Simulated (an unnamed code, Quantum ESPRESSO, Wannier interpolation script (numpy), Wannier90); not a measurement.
# 1T CrFI monolayer: anomalous Hall and Nernst conductivities from Wannier functions, part 2 of 3

How large a transverse current does the Berry curvature of 1T CrFI monolayer drive, and how does it follow the filling?

Quantum ESPRESSO and Wannier90; PBE, plane waves, spinors with spin–orbit coupling; Wannier interpolation.

So far. Step 4 (The state with spin–orbit coupling): The run ends ferromagnetic, in the typed pattern.

## (8) Wannier90

Level of this step: PBE plane-wave DFT on spinors with spin-orbit coupling, PseudoDojo norm-conserving fully relativistic potentials; Wannier functions (Wannier90).

Wannier90 first disentangles the subspace, then fixes the gauge.

The input, w.win:

```
num_wann = 28
num_bands = 94
exclude_bands = 1-8
dis_win_max = 18.67
dis_froz_max = 2.79
dis_num_iter = 200
dis_conv_tol = 1e-7
dis_mix_ratio = 0.8
num_iter = 200
conv_tol = 1e-6
conv_window = 4
num_print_cycles = 50
guiding_centres = true
spinors = true
spn_formatted = true
write_u_matrices = true
begin projections
f=-0.000000,-0.000000,0.521050:s;d
f=0.333333,0.666667,0.569892:s;p
f=0.666667,0.333333,0.409059:s;p
end projections
begin unit_cell_cart
ang
 3.71438687 -0.00000000 0.00000000
 -1.85719344 3.21675339 -0.00000000
 0.00000000 -0.00000000 15.87000000
end unit_cell_cart
begin atoms_frac
Cr -0.00000000 -0.00000000 0.52104952
F 0.33333333 0.66666667 0.56989173
I 0.66666667 0.33333333 0.40905875
end atoms_frac
mp_grid = 4 4 1
begin kpoints
 0.0000000000 0.0000000000 0.0000000000
 0.0000000000 0.2500000000 0.0000000000
 0.0000000000 0.5000000000 0.0000000000
 ... (the rest of the uniform mesh)
end kpoints
```

On the command line:

```console
$ OMP_NUM_THREADS=1 mpirun -n 4 wannier90.x w > wannier90.out
```

Log:

```text
[excerpt: banners, tables of k-points and intermediate centres left out]
                                    SYSTEM
                                    ------
                              Lattice Vectors (Ang)
                    a_1     3.714387  -0.000000   0.000000
                    a_2    -1.857193   3.216753  -0.000000
                    a_3     0.000000  -0.000000  15.870000
                   Unit Cell Volume:     189.61899  (Ang^3)
                        Reciprocal-Space Vectors (Ang^-1)
                    b_1     1.691581   0.976635   0.000000
                    b_2     0.000000   1.953269   0.000000
                    b_3     0.000000   0.000000   0.395916
 *----------------------------------------------------------------------------*
 |   Site       Fractional Coordinate          Cartesian Coordinate (Ang)     |
 +----------------------------------------------------------------------------+
 | cr   1   0.00000   0.00000   0.52105   |    0.00000   0.00000   8.26906    |
 | f    1   0.33333   0.66667   0.56989   |   -0.00000   2.14450   9.04418    |
 | i    1   0.66667   0.33333   0.40906   |    1.85719   1.07225   6.49176    |
 *----------------------------------------------------------------------------*
                                ------------
                                K-POINT GRID
                                ------------
             Grid size =  4 x  4 x  1      Total points =   16
 *---------------------------------- MAIN ------------------------------------*
 |  Number of Wannier Functions               :                28             |
 |  Number of Objective Wannier Functions     :                28             |
[... cut ...]
[... further iterations ...]
    100    -0.921E-03     0.0431273780       30.3047019754       1.65  <-- CONV
    150    -0.125E-02     0.0463607389       30.2309554589       1.83  <-- CONV
    200    -0.134E-03     0.0158557268       30.2144955640       2.01  <-- CONV
 Final State
  WF centre and spread    1  ( -0.000012,  0.000390, -6.578443 )     2.86410733
  WF centre and spread    2  (  0.000068,  0.002791, -6.384555 )     1.96290526
  WF centre and spread    3  ( -0.000009,  0.003205, -7.664839 )     0.79992494
  WF centre and spread    4  (  0.001066,  0.042935, -7.802809 )     1.31742472
  WF centre and spread    5  ( -0.000012,  0.008481, -7.626991 )     0.73904407
  WF centre and spread    6  ( -0.001399,  0.029754, -7.665651 )     1.22147777
  WF centre and spread    7  ( -0.000011, -0.009630, -7.627046 )     0.73911095
  WF centre and spread    8  (  0.000115, -0.066715, -7.672753 )     1.22774714
  WF centre and spread    9  ( -0.000098, -0.026911, -7.621025 )     0.71550008
  WF centre and spread   10  (  0.000389, -0.021492, -7.671570 )     1.19379307
  WF centre and spread   11  (  0.000091,  0.024292, -7.620919 )     0.71535743
  WF centre and spread   12  ( -0.000181,  0.011603, -7.670887 )     1.20026651
  WF centre and spread   13  ( -0.063651,  2.191043, -6.567510 )     0.42881668
  WF centre and spread   14  ( -0.055012,  2.093216, -6.562638 )     0.41481233
  WF centre and spread   15  ( -0.140243,  2.336966, -7.008731 )     0.45246020
  WF centre and spread   16  ( -0.136946,  1.952043, -7.004880 )     0.42505460
  WF centre and spread   17  (  0.282402,  2.175975, -6.881715 )     0.45775565
  WF centre and spread   18  (  0.280081,  2.124751, -6.888041 )     0.42118169
  WF centre and spread   19  ( -0.077363,  1.873153, -6.918141 )     0.45360859
  WF centre and spread   20  ( -0.087289,  2.408912, -6.910304 )     0.42036390
  WF centre and spread   21  (  1.856921,  1.072565,  5.909295 )     1.56845742
  WF centre and spread   22  (  1.867511,  1.065145,  5.921024 )     1.50366402
  WF centre and spread   23  (  2.360503,  0.781642,  6.729166 )     1.48508876
  WF centre and spread   24  (  2.302656,  0.749885,  6.718334 )     1.50575608
  WF centre and spread   25  (  1.354021,  0.781615,  6.729590 )     1.48503214
  WF centre and spread   26  (  1.348267,  0.848761,  6.698651 )     1.50578667
  WF centre and spread   27  (  1.857242,  1.653274,  6.729762 )     1.48493937
  WF centre and spread   28  (  1.909716,  1.625697,  6.699289 )     1.50505815
  Sum of centres and spreads ( 14.858824, 25.733348,-92.214339 )    30.21449552
         Spreads (Ang^2)       Omega I      =    25.765369061
        ================       Omega D      =     0.025896869
                               Omega OD     =     4.423229634
    Final Spread (Ang^2)       Omega Total  =    30.214495564
 Writing checkpoint file w.chk... done
 *---------------------------------------------------------------------------*
 |                               PLOTTING                                    |
 *---------------------------------------------------------------------------*
 *===========================================================================*
 *===========================================================================*
 All done: wannier90 exiting
```

This step gave:

| Item | Value |
| --- | --- |
| gauge-invariant spread | 25.77 Å² |
| diagonal spread | 0.02590 Å² |
| off-diagonal spread | 4.423 Å² |
| total spread | 30.21 Å² |

## (9) Check of the interpolation

Before any sum the model is held against the path.

The input, w.win:

```
(the same file with)
geninterp = true
```

On the command line:

```console
$ OMP_NUM_THREADS=1 postw90.x w > geninterp.out
```

Log:

```text
[excerpt: banners, tables of k-points and intermediate centres left out]
                                    SYSTEM
                                    ------
                              Lattice Vectors (Ang)
                    a_1     3.714387  -0.000000   0.000000
                    a_2    -1.857193   3.216753  -0.000000
                    a_3     0.000000  -0.000000  15.870000
                   Unit Cell Volume:     189.61899  (Ang^3)
                        Reciprocal-Space Vectors (Ang^-1)
                    b_1     1.691581   0.976635   0.000000
                    b_2     0.000000   1.953269   0.000000
                    b_3     0.000000   0.000000   0.395916
 *----------------------------------------------------------------------------*
 |   Site       Fractional Coordinate          Cartesian Coordinate (Ang)     |
 +----------------------------------------------------------------------------+
 | cr   1   0.00000   0.00000   0.52105   |    0.00000   0.00000   8.26906    |
 | f    1   0.33333   0.66667   0.56989   |   -0.00000   2.14450   9.04418    |
 | i    1   0.66667   0.33333   0.40906   |    1.85719   1.07225   6.49176    |
 *----------------------------------------------------------------------------*
 *-------------------------------- POSTW90 -----------------------------------*
 |  Number of Wannier Functions               :                28             |
 |  Number of electrons per state             :                 1             |
 |  Scissor shift applied to conduction bands :             0.000             |
 |  Number of valence bands                   :       not defined             |
 |  Fermi energy (eV)                         :             0.000             |
 |  Output verbosity (1=low, 5=high)          :                 1             |
[... cut ...]
 *----------------------------------------------------------------------------*
 *----------------------------------------------------------------------------*
 *------------------------Generic Band Interpolation--------------------------*
 |  Compute Properties at given k-points      :                 T             |
 |  Calculate band gradients                  :                 F             |
 |  Write data into a single file             :                 T             |
 *----------------------------------------------------------------------------*
 *---------------------------------- K-MESH ----------------------------------*
 +----------------------------------------------------------------------------+
 |                    Distance to Nearest-Neighbour Shells                    |
 |                    ------------------------------------                    |
 |          Shell             Distance (Ang^-1)          Multiplicity         |
 |          -----             -----------------          ------------         |
 +----------------------------------------------------------------------------+
 | The b-vectors are chosen automatically                                     |
 | The following shells are used:                       1,  2                 |
 +----------------------------------------------------------------------------+
 |                        Shell   # Nearest-Neighbours                        |
 |                        -----   --------------------                        |
 |                          1               2                                 |
 |                          2               6                                 |
 +----------------------------------------------------------------------------+
 | Completeness relation is fully satisfied [Eq. (B1), PRB 56, 12847 (1997)]  |
 +----------------------------------------------------------------------------+
 |                  b_k Vectors (Ang^-1) and Weights (Ang^2)                  |
 |                  ----------------------------------------                  |
 |            No.         b_k(x)      b_k(y)      b_k(z)        w_b           |
 |            ---        --------------------------------     --------        |
 +----------------------------------------------------------------------------+
 |                           b_k Directions (Ang^-1)                          |
 |                           -----------------------                          |
 |            No.           x           y           z                         |
 |            ---        --------------------------------                     |
 +----------------------------------------------------------------------------+
 Reading restart information from file w.chk :
 written on   at 21:24:25 ... done
 *---------------------------------------------------------------------------*
 |                      Generic Band Interpolation routines                  |
 *---------------------------------------------------------------------------*
 |                                All done.                                  |
 *---------------------------------------------------------------------------*
 *===========================================================================*
 *===========================================================================*
 All done: postw90 exiting
```

Wannier model against the run's bands. Electronic bands along the path, in eV, zero at the Fermi level; # counts the bands kept:

```csv
point,#13,#14,#15,#16,#17,#18,#19,#20
Γ,-1.48,-1.36,-1.15,0.37,0.73,1.48,2.02,2.22
halfway,-1.51,-1.17,-1.11,-0.31,0.30,1.96,2.34,2.62
M,-1.50,-1.21,-1.14,-0.02,0.20,1.78,2.63,2.86
halfway,-1.48,-1.21,-1.07,-0.38,0.26,2.05,2.44,2.73
K,-1.46,-1.18,-1.01,-0.69,0.37,2.23,2.35,2.63
halfway,-1.49,-1.15,-1.10,-0.14,-0.06,2.12,2.43,2.52
Γ,-1.48,-1.36,-1.15,0.37,0.73,1.48,2.02,2.22
```

The same for DFT:

| point | #13 | #14 | #15 | #16 | #17 | #18 | #19 | #20 |
| --- | --- | --- | --- | --- | --- | --- | --- | --- |
| Γ | -1.48 | -1.36 | -1.15 | 0.37 | 0.73 | 1.48 | 2.02 | 2.22 |
| M | -1.50 | -1.21 | -1.14 | -0.02 | 0.20 | 1.78 | 2.63 | 2.86 |
| K | -1.47 | -1.19 | -1.01 | -0.66 | 0.42 | 2.21 | 2.37 | 2.60 |
| Γ | -1.48 | -1.36 | -1.15 | 0.37 | 0.73 | 1.48 | 2.02 | 2.22 |

Numbers from this step:

| Item | Value |
| --- | --- |
| miss along the path near the Fermi energy, r.m.s. | 0.0135 eV |
| miss along the path near the Fermi energy, largest | 0.0526 eV |

## (10) Hall conductivity by postw90

postw90 sums the same curvature point by point at zero temperature, here on a coarse mesh as a check of size and sign.

The input, w.win:

```
(the same file with)
berry = true
berry_task = ahc
berry_kmesh = 48 48 1
berry_curv_adpt_kmesh = 3
berry_curv_adpt_kmesh_thresh = 100
fermi_energy_min = -1.2130
fermi_energy_max = 0.7870
fermi_energy_step = 0.1
```

On the command line:

```console
$ OMP_NUM_THREADS=1 mpirun -n 4 postw90.x w > ahc.out
```

Log:

```text
[excerpt: banners, tables of k-points and intermediate centres left out]
                                    SYSTEM
                                    ------
                              Lattice Vectors (Ang)
                    a_1     3.714387  -0.000000   0.000000
                    a_2    -1.857193   3.216753  -0.000000
                    a_3     0.000000  -0.000000  15.870000
                   Unit Cell Volume:     189.61899  (Ang^3)
                        Reciprocal-Space Vectors (Ang^-1)
                    b_1     1.691581   0.976635   0.000000
                    b_2     0.000000   1.953269   0.000000
                    b_3     0.000000   0.000000   0.395916
 *----------------------------------------------------------------------------*
 |   Site       Fractional Coordinate          Cartesian Coordinate (Ang)     |
 +----------------------------------------------------------------------------+
 | cr   1   0.00000   0.00000   0.52105   |    0.00000   0.00000   8.26906    |
 | f    1   0.33333   0.66667   0.56989   |   -0.00000   2.14450   9.04418    |
 | i    1   0.66667   0.33333   0.40906   |    1.85719   1.07225   6.49176    |
 *----------------------------------------------------------------------------*
 *-------------------------------- POSTW90 -----------------------------------*
 |  Number of Wannier Functions               :                28             |
 |  Number of electrons per state             :                 1             |
 |  Scissor shift applied to conduction bands :             0.000             |
 |  Number of valence bands                   :       not defined             |
 |  Fermi energy     :      21 steps from   -1.213 to    0.787 eV             |
 |  Output verbosity (1=low, 5=high)          :                 1             |
[... cut ...]
 ==========    -0.4709     0.2830    21.6467
 Fermi energy (ev):   -0.2130
  Points triggering refinement:    0( 0.00%)
 AHC (S/cm)       x          y          z
 ==========     0.3789    -0.6493    35.9644
 Fermi energy (ev):   -0.1130
  Points triggering refinement:    0( 0.00%)
 AHC (S/cm)       x          y          z
 ==========     0.2428    -0.2886   -52.7905
 Fermi energy (ev):   -0.0130
  Points triggering refinement:    0( 0.00%)
 AHC (S/cm)       x          y          z
 ==========    -0.2811    -1.7119   -96.6547
 Fermi energy (ev):    0.0870
  Points triggering refinement:    0( 0.00%)
 AHC (S/cm)       x          y          z
 ==========    -0.1119     0.6298  -137.5580
 Fermi energy (ev):    0.1870
  Points triggering refinement:    0( 0.00%)
 AHC (S/cm)       x          y          z
 ==========    -0.0961     0.1659  -111.2305
 Fermi energy (ev):    0.2870
  Points triggering refinement:    0( 0.00%)
 AHC (S/cm)       x          y          z
 ==========    -0.0539     0.2787   -61.2229
 Fermi energy (ev):    0.3870
  Points triggering refinement:    0( 0.00%)
 AHC (S/cm)       x          y          z
 ==========    -0.0239     0.6964   -16.2145
 Fermi energy (ev):    0.4870
  Points triggering refinement:    0( 0.00%)
 AHC (S/cm)       x          y          z
 ==========    -0.0047     0.0979    -0.1629
 Fermi energy (ev):    0.5870
  Points triggering refinement:    0( 0.00%)
 AHC (S/cm)       x          y          z
 ==========    -0.0000    -0.0000     0.0000
 Fermi energy (ev):    0.6870
  Points triggering refinement:    0( 0.00%)
 AHC (S/cm)       x          y          z
 ==========    -0.0000    -0.0000     0.0000
 Fermi energy (ev):    0.7870
  Points triggering refinement:    0( 0.00%)
 AHC (S/cm)       x          y          z
 ==========    -0.0000    -0.0000     0.0000
 *===========================================================================*
 *===========================================================================*
 All done: postw90 exiting
```

T = 0 K, mesh [48, 48, 1]. Table of anomalous Hall conductivity, xy by shift of the Fermi energy, zero at the Fermi energy typed for the model:

```csv
shift of the Fermi energy (eV),"anomalous Hall conductivity, xy (e²/h)"
-1.000,0.002
-0.900,0
-0.800,0
-0.700,0
-0.600,0.013
-0.500,0.02
-0.400,0.029
-0.300,0.058
-0.200,0.725
-0.100,0.088
0.000,0.147
0.100,-0.216
0.200,-0.396
0.300,-0.564
0.400,-0.456
0.500,-0.251
0.600,-0.066
0.700,-0.001
0.800,0
0.900,0
1.000,0
```

The scan is centred on the Fermi energy typed for the model. At zero temperature and on this coarse mesh it is a rough check: at zero shift it gives 0.147 against -0.011 from the script's dense sum, whose Fermi energy is moved by +40 meV, the other sign, so this small value isn't confirmed.

[end of part 2 of 3]

[Logs and program files are shortened in this print: banners, set-up blocks, solver, clock and traceback lines can be left out without a mark of their own.]

[Logs are printed without paths, hosts, clocks, repeated set-up lines and the standing remarks that a program may print on its own settings, such as how far it seeks lower states.]

[Hosts, paths, dates, database ids (printed as entryN), source tags and the programs' standing remarks are cut or masked in the printed files.]

[Where a cell is said to come from a database of computed structures, the database is the Materials Project.]

[Lattice constants of own cells that a recipe calls measured were typed without a cited source.]

[This study's Quantum ESPRESSO runs used version 7.5.]
